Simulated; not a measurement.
# Calculated records

```
SiCl3 (built on the sites of a database entry of SnI3): phonons and vibrational 
1.0
     4.73494    0.00000    0.00000
     0.00000    4.73494    0.00000
     0.00000    0.00000    4.73494
Si Cl
1 3
Direct
  0.00000 0.00000 0.00000
  0.50000 0.00000 0.00000
  0.00000 0.00000 0.50000
  0.00000 0.50000 0.00000
# method: DFT PBE, scalar-relativistic, plane waves, norm-conserving pseudopotentials
# program: unnamed code
# settings of one run: cutoff 789.13 eV, 10×10×10 k-mesh, 2×2×2 q-mesh, Methfessel-Paxton occupations, smearing width 0.2 eV, PAW set nc
# cost: 4 runs, 6.4 min in all on 4 threads of Arm Neoverse V1, shared host (the runs of this entry)
# notes: The structure was built from a prototype and need not be the compound’s stable phase. The program’s warnings: eigensolver not converged and vibrations at or below zero. With no gap, or one that is small against the smearing, the frequencies hang on the k mesh and the smearing, most of all near Kohn anomalies. The phonon runs are without spin polarisation, although the cell has an odd electron count. A phonon run warned that its eigensolver left some bands unconverged in a pass. The starting cell was built on a prototype and not taken from a measurement, so the phase need not exist. These are harmonic frequencies at zero temperature: [rest of the remark cut]
# space group after relaxation (within 0.01 Å): Pm-3m
# volume per atom: 26.5 Å³
# electronic character: no gap on this mesh
# highest optical mode at the zone centre (no LO-TO term): 188 cm⁻¹
# lowest optical zone-centre mode: -258 cm⁻¹
# lowest mode on the q mesh (acoustic modes at Γ apart): -258 cm⁻¹
# highest frequency on the path or at a solved wavevector: 327 cm⁻¹
# imaginary modes on the 2×2×2 q mesh: yes
```

[Logs are printed without paths, hosts, clocks, repeated set-up lines and the standing remarks that a program may print on its own settings, such as how far it seeks lower states.]

[Hosts, paths, dates, database ids (printed as entryN), source tags and the programs' standing remarks are cut or masked in the printed files.]
